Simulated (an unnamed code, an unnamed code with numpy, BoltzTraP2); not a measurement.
## GeF2 (invented, started as CdI2): Seebeck coefficient, 600 K against p-type doping, fitted and tested on a withheld row

System: GeF2 (invented, started as CdI2), 1 Ge and 2 F in the cell, space group P-3m1. Cell as run: a = 3.526, b = 3.526, c = 3.842 Å, angles 90.0, 90.0, 120.0°, 3 atoms. From the study “GeF2 (invented, started as CdI2): band edges, effective masses and transport”.

Method: DFT LDA, scalar-relativistic, plane waves, PAW (unnamed code). Settings shared by all rows: cutoff 420 eV. Semilocal functionals usually give gaps that are too small, and light masses that are too light along with them. Spin–orbit coupling is left out, which can shift and split bands of the heavier elements. The structure was built on a prototype and is not known to exist; its stability against other structures was not tested.

Boltzmann transport in rigid bands with a constant relaxation time, without phonon drag. Mean of the diagonal.

Computed values, one withheld:

```
p-type doping (cm⁻³)  Seebeck coefficient, 600 K (μV/K)
            1.000e17                              930.6
            1.000e18                              732.2
            3.000e18                                  ?
            1.000e19                              534.0
            3.000e19                              439.9
            1.000e20                              337.9
            3.000e20                              247.9
            1.000e21                              158.2
```

**Question.** Choose a law, fit it, and give the withheld Seebeck coefficient, 600 K (p-type doping = 3.000e18 cm⁻³).

**Law.** For a non-degenerate semiconductor the Seebeck coefficient moves by (k/e) ln 10 = 198 μV/K for each decade of carriers, a straight line in log10 n. Only rows with |S| over 200 μV/K (a picked bound, near the onset of degeneracy) and past any maximum of |S| are used. In symbols, S = c0 + c1 log10 n, with Seebeck coefficient, 600 K in μV/K.

**Fit.** Least squares on 6 rows: the means are 18.9923 for log10 n and 537.083 for the value; the sums about the means are Sxx = 8.40871 and Sxy = -1654.81. So c1 = Sxy/Sxx = -196.798 and c0 = 537.083 − c1 × 18.9923 = 4274.73.

```
p-type doping (cm⁻³)  log10 n  computed     fit  computed − fit
            1.000e17       17     930.6  929.16            1.44
            1.000e18       18     732.2  732.37           -0.17
            1.000e19       19     534.0  535.57           -1.57
            3.000e19   19.477     439.9  441.70           -1.80
            1.000e20       20     337.9  338.77           -0.87
            3.000e20   20.477     247.9  244.90            3.00
```

The slope is -197 μV/K a decade, 99 % of the non-degenerate 198.

**Prediction.** At p-type doping = 3.000e18 cm⁻³, log10 n = 18.477, so the law predicts 638.49 μV/K. The computed value is 637.6 μV/K, 0.89 below the prediction (0.1 % of it). The row lies between fitted rows, so this is an interpolation. The miss is smaller than the rms residual of the fit, 1.71.

Measured cost of this study's runs, whether or not they are used above (unnamed code, LDA, GeF2, 3 atoms, cutoff 420 eV), all on 2 threads of Arm Neoverse V1, shared host:

| run | k-mesh | dense mesh | runs | wall time |
| --- | --- | --- | --- | --- |
| SCF | 9×9×4 | – | 1 | 1.4 s |
| cell relaxation | 9×9×4 | – | 1 | 14 s |
| cell relaxation | 9×9×8 | – | 2 | 10 to 14 s each |
| SCF, dense-mesh levels and bands, from a saved state | 9×9×8 | 15×15×12 | 1 | 6.5 s |
| SCF and states at listed k-points, from a saved state | 9×9×8 | – | 1 | 3.1 s |

[Launcher and loader lines and one remark on files are left out of these logs.]

[Logs are printed without paths, hosts, clocks, repeated set-up lines and the standing remarks that a program may print on its own settings, such as how far it seeks lower states.]

[Hosts, paths, dates, database ids (printed as entryN), source tags and the programs' standing remarks are cut or masked in the printed files.]
